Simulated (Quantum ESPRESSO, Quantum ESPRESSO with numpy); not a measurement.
Entries from a set of simulations; values are calculated unless marked as measured.

## Carriers in MgI2 (invented, fluorite type)

Symmetry: Fm-3m, No. 225, cubic system. The conventional cell has a = 7.528 Å, b = 7.528 Å, c = 7.528 Å, α = 90.00°, β = 90.00°, γ = 90.00°. Nearest to Mg lie 8 I at 3.26 Å. Nearest to I lie 4 Mg at 3.26 Å. Farther neighbours and most contacts between anions are not listed.

```xyz
3
Lattice="0.0000 3.7638 3.7638 3.7638 0.0000 3.7638 3.7638 3.7638 0.0000" Properties=species:S:1:pos:R:3 pbc="T T T"
Mg    0.0000    0.0000    0.0000
I     1.8819    1.8819    1.8819
I     5.6457    5.6457    5.6457
```

```yaml
method: DFT PBE, scalar-relativistic, plane waves, GBRV ultrasoft pseudopotentials
program: Quantum ESPRESSO 7.5 and Quantum ESPRESSO with numpy post-processing
settings_of_one_run: cutoff 45 Ry, 8×8×8 k-mesh, fixed occupations, SCF threshold 1.00e-11 Ry
cost: 6 runs, 3.5 min in all on 4 MPI ranks of Arm Neoverse V1, shared host (the runs of this entry)
notes: The structure was built from a prototype and need not be the compound’s stable phase. Semilocal functionals usually give gaps that are too small, and light masses that are too light along with them. Spin–orbit coupling is left out, which can shift and split bands of the heavier elements. The structure was built on a prototype and is not known to exist; its stability against other structures was not tested. A zone-centre mode is imaginary: this structure is unstable and would distort. An elastic constant combination is negative: this structure is mechanically unstable.
gap: 0.588 eV, indirect
valence_band_maximum: X
conduction_band_minimum: Γ
electron_masses_m: 0.158, 0.158, 0.158
hole_masses_m: 0.245, 2.1, 2.1
hole_valleys: 3
seebeck_coefficient_at_300_k_n_type_1e19_cm_minus3_x_y_z: -101, -101, -101 µV/K
seebeck_coefficient_at_300_k_p_type_1e19_cm_minus3_x_y_z: 405, 405, 405 µV/K
```

MgI2 (invented, fluorite type) has an indirect gap of 0.59 eV at this level, from X to Γ, with conductivity masses of 0.16 mₑ (from the curvature) for electrons and 0.60 mₑ for holes. The conduction valley is nearly isotropic.

[Launcher and loader lines and one remark on files are left out of these logs.]

[Logs are printed without paths, hosts, clocks, repeated set-up lines and the standing remarks that a program may print on its own settings, such as how far it seeks lower states.]

[Hosts, paths, dates, database ids (printed as entryN), source tags and the programs' standing remarks are cut or masked in the printed files.]
